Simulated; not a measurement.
# (BP)2(AlN)1 [001] superlattice, started as zinc blende: phonon inputs changed, part 2 of 2

Aim: a phonon run on (BP)2(AlN)1 [001] superlattice, started as zinc blende at the usual settings, then tests of other inputs against it.

DFT PBEsol, scalar-relativistic, plane waves, PAW.

So far. Step 2 (Modes at Γ): Before it was imposed, the acoustic sum rule was missed by 4.3e-5 eV/Å². Small misses are needed for a sound result but don't prove that mesh and cutoff are converged. The lowest optical mode is imaginary, 179.3i cm⁻¹, so the energy falls along it.

The structure was built from a prototype and need not be the compound's stable phase.

## Step 4: Test: Gaussian smearing 0.01 eV

The change under test: Gaussian smearing 0.01 eV. Smearing changes how the states near the Fermi level or the gap screen a displacement. Against the base run the input also has a 2×2×2 q mesh.

input.yaml

```yaml
crystal:
  lattice:
    - [2.2797130241, 2.2797130241, 0.0]
    - [-2.1910097814, 2.1910097814, 0.0]
    - [2.2353614027, 0.0443516214, 6.8993021203]
  atoms:
    - { symbol: Al, position: [0.6400392196, 0.3599607804, 0.7199215608] }
    - { symbol: B, position: [0.0076679753, -0.0076679753, -0.0153359507] }
    - { symbol: B, position: [0.3429475267, 0.6570524733, 0.3141049466] }
    - { symbol: "N", position: [0.0683177609, 0.4316822391, 0.8633644783] }
    - { symbol: P, position: [0.4264180325, 0.0735819675, 0.1471639351] }
    - { symbol: P, position: [0.7646094851, 0.7353905149, 0.4707810299] }
kpoints:
  mp_grid: { grid: [12, 12, 12] }
hamiltonian:
  xc: pbesol
scf:
  occupations: { method: gaussian, width: 0.01 }
output:
  eigenvalues: true
phonons:
  method: dfpt
  qmesh: [2, 2, 2]
  temperatures: { t_max: 1000, t_step: 50 }
  qpath:
    path:
      - [[0.0, 0.0, 0.0], [0.0, 0.0, -0.5], [0.0, -0.47478736, -0.26260632]]
      - [[0.0, -0.52521264, 0.26260632], [0.0, 0.0, 0.0], [-0.52729544, 0.0, -0.26364772]]
      - [[-0.47270456, 0.0, -0.73635228], [0.0, 0.0, -0.5]]
      - [[0.0, 0.0, 0.0], [0.0, -0.5, 0.0], [-0.5, -0.5, -0.25], [-0.5, 0.0, -0.5], [0.0, 0.0, 0.0], [-0.5, -0.5, 0.0], [-0.5, -0.5, -0.25]]
    npoints: 10
```

On the command line:

```console
$ dft run input.yaml --threads 8 --pin off --max-ram 14336MiB --backend cpu --events-out ev --progress --plain --runs-dir out
```

Numbers of over 12 decimals in the logs are rounded to 6 here.

Output:

```text
Warning: phonons: the dynamical matrix that this run interpolates holds no multipole term above the dipole-dipole one, and a site of this crystal is no centre of inversion, so its interpolated transverse optical and acoustic branches and sound speeds can stay off near Gamma, and the density of states and the thermodynamics with them. What a run solves at a wave vector of phonons.qpoints, Gamma apart, where the deck admits one, is free of this, and under fd what a larger phonons.supercell samples
Warning: crystal.symmetry: narrowed to the stabiliser of the run's FFT grids — unitary ops 4 → 1. A phonons.method: dfpt run fills in the rows of the dynamical matrix that it does not solve by its symmetry operations, which is exact only for operations that map its FFT grids onto themselves: filled in by any other, the frequencies could depend on the order in which like atoms are typed, or, by more than the grids' own error, on where the crystal sits among the grids' points. Excluded: 3 operations. The run can therefore solve more perturbations, solve them on more k-points, or both, and cost more. [rest of the remark cut]
Engine: dft, x86_64-unknown-linux-gnu
Pseudopotentials: kind: paw
Pseudopotential: Al, paw, valence charge 3, recommended cutoff 420 eV (normal), Al.paw
Pseudopotential: B, paw, valence charge 3, recommended cutoff 420 eV (normal), B.paw
Pseudopotential: N, paw, valence charge 5, recommended cutoff 420 eV (normal), N.paw
Pseudopotential: P, paw, valence charge 5, recommended cutoff 420 eV (normal), P.paw
Functional definition: PBEsol
  exchange = pbesol_x
  correlation = pbesol_c
Crystal: 6 atoms, lattice volume = 68.922 Å³
Basis set: ecut = 420 eV, 1339 PW (Γ), exchange–correlation on 48×48×100 points (8 copies of the dense FFT grid, shifted against one another)
Bands: 18, of which v1, the nominal top of the filled ones, is band 12 counted from 1 (11 counted from 0)
Symmetry: 4 space group operations
k-points: 868 of 1728 (irreducible under 1 space group operation, time reversal used)
Non-local potential: Al, projectors of the file, l = 0: 2, l = 1: 2, l = 2: 1
Non-local potential: B, projectors of the file, l = 0: 2, l = 1: 2, l = 2: 1
Non-local potential: N, projectors of the file, l = 0: 2, l = 1: 2, l = 2: 1
Non-local potential: P, projectors of the file, l = 0: 2, l = 1: 2, l = 2: 2
PAW form: soft (Blöchl's): semilocal exchange-correlation on the pseudo side does not see the compensation charge
PAW frozen core: Al, regenerated for the run's functional, and the local potential with it (the file was generated under x = pbe(κ = 0.804, μ = 0.219515), c = pbe(β = 0.066725))
PAW frozen core: B, regenerated for the run's functional, and the local potential with it (the file was generated under x = pbe(κ = 0.804, μ = 0.219515), c = pbe(β = 0.066725))
[...]
SCF iter   2: F=—  HF=-2690.674082 eV  |F-HF|=—  |Δ(HF+E_count)|=   7.34e-3  Δρ=3.08e-3  dr2=1.16e-2  ethr=1.62e-4  ⟨swp⟩=2.2  Hψ=27687  notcnv=0  defer=1304
preconditioner: auto → none  [insulator: Δε(μ)=0.025 eV  Ē_g=10.954 eV  σ=0.010 eV  W_gap=0.69  n_scr=12 (ndim 8)  ℏωp=21.9 eV  f_vac=0.000  D(μ)=0.62/eV (n_scr^D=2)  ε∞_Penn≈5.0]
SCF iter   3: F=—  HF=-2690.671898 eV  |F-HF|=—  |Δ(HF+E_count)|=   2.18e-3  Δρ=1.13e-3  dr2=3.45e-3  ethr=4.84e-5  ⟨swp⟩=3.1  Hψ=27454  notcnv=0  defer=1325
SCF iter   4: F=—  HF=-2690.671214 eV  |F-HF|=—  |Δ(HF+E_count)|=   6.84e-4  Δρ=3.85e-4  dr2=2.44e-4  ethr=1.44e-5  ⟨swp⟩=3.0  Hψ=25606  notcnv=0  defer=1325
SCF iter   5: F=—  HF=-2690.671181 eV  |F-HF|=—  |Δ(HF+E_count)|=   3.35e-5  Δρ=1.04e-4  dr2=1.02e-5  ethr=1.02e-6  ⟨swp⟩=2.7  Hψ=22567  notcnv=0  defer=1325
SCF iter   6: F=—  HF=-2690.671182 eV  |F-HF|=—  |Δ(HF+E_count)|=   1.52e-6  Δρ=3.13e-5  dr2=7.18e-7  ethr=4.24e-8  ⟨swp⟩=2.6  Hψ=22986  notcnv=0  defer=1325
SCF iter   7: F=—  HF=-2690.671182 eV  |F-HF|=—  |Δ(HF+E_count)|=   2.52e-7  Δρ=5.09e-6  dr2=1.02e-8  ethr=2.99e-9  ⟨swp⟩=2.6  Hψ=24517  notcnv=0  defer=1325
SCF iter   8: F=—  HF=-2690.671182 eV  |F-HF|=—  |Δ(HF+E_count)|=   6.51e-9  Δρ=1.01e-6  dr2=3.53e-10  ethr=4.26e-11  ⟨swp⟩=2.6  Hψ=24871  notcnv=0  defer=1325
SCF iter   9: F=-2690.671182 eV  HF=-2690.671182 eV  |F-HF|=2.73e-12  |Δ(HF+E_count)|=  2.09e-10  Δρ=1.33e-7  dr2=6.53e-12  ethr=1.00e-12  ⟨swp⟩=10.2  Hψ=100018  notcnv=0
SCF 1 converged in 9 iterations: F = -2690.671182 eV  dr2 = 6.53e-12
[...]
Symmetry: 1 space group operations
k-points: 868 of 1728 (time reversal used)
[...]
eigensolver tolerance schedule: the retry pair's looser diagonalisation over-reported the residual by 745859.18 of it (diagonalisation noise at an unbounded share of the residual, at the tolerance the schedule requests for it); recorded, not acted on — ethr = c·dr2/N_el stays at c = 1.0e-1
[...]
SCF 2 converged in 4 iterations: F = -2690.671182 eV  dr2 = 3.80e-12
phonons: the bands overlap, so this run is a metal and interpolates without the dipole-dipole term. If the crystal is really an insulator or semiconductor, its LO-TO splitting is missing
NSCF: frozen V_eff on 280 k-points
WARN: eigensolver did not converge in 17 slots of this pass, the one above among them; of largest residual over every band (k=42): 1 band(s) unlocked (lowest unlocked band 17, counted from 0; max residual 7.66e-4 eV among the unlocked bands, 7.66e-4 eV over every band); of lowest unlocked band (k=4): band 17
NSCF: frozen V_eff on 868 k-points
DFPT response loops at q = (0, 0, 0) (fractional): preconditioner auto → Kerker (q_TF=auto, 2.288 Å⁻¹) (partly filled bands, converged f_vac=0.000); β = 1.00, the filter's whole step (`scf.mixing.beta` (0.50) is not read by the response loops under this deck's `scf.mixing.preconditioner`; to damp them name `kerker` or `kerker_dos`, under which they read `scf.mixing.beta`, and type it under 1.00, their step now; both keys bind the ground state too); Broyden in place of MSR1
NSCF: frozen V_eff on 1736 k-points
DFPT response loops at q = (0, 0, -0.5) (fractional): mixed as the last ones told, above
NSCF: frozen V_eff on 1736 k-points
DFPT response loops at q = (0, -0.5, 0) (fractional): mixed as the last ones told, above
NSCF: frozen V_eff on 1736 k-points
DFPT response loops at q = (0, -0.5, -0.5) (fractional): mixed as the last ones told, above
```

Wall time 7 min (8 threads of Intel Xeon Platinum 8488C (Sapphire Rapids), shared host); peak memory 2.7 GiB.

The run was cut off at the time limit after its SCF cycle had converged; no result of it is taken.

The program's message: “Warning: rende”

## Step 5: What came out

- highest optical mode at the zone centre (no LO-TO term), base: 807 cm⁻¹
- lowest optical zone-centre mode, base: -179 cm⁻¹

**Reading.** With Fermi-Dirac smearing 1 eV the run was stopped at its time limit after 421 s, which says nothing on the setting. With Gaussian smearing 0.01 eV the run was stopped at its time limit after 420 s, which says nothing on the setting. The base run itself has imaginary modes: it ran to its end, but the structure is not a minimum. With no gap, or one that is small against the smearing, the frequencies hang on the k mesh and the smearing, most of all near Kohn anomalies. The starting cell was built on a prototype and not taken from a measurement, so the phase need not exist. These are harmonic frequencies at zero temperature: anharmonic shifts, linewidths and thermal expansion are left out.

[Logs are printed without paths, hosts, clocks, repeated set-up lines and the standing remarks that a program may print on its own settings, such as how far it seeks lower states.]

[Hosts, paths, dates, database ids (printed as entryN), source tags and the programs' standing remarks are cut or masked in the printed files.]
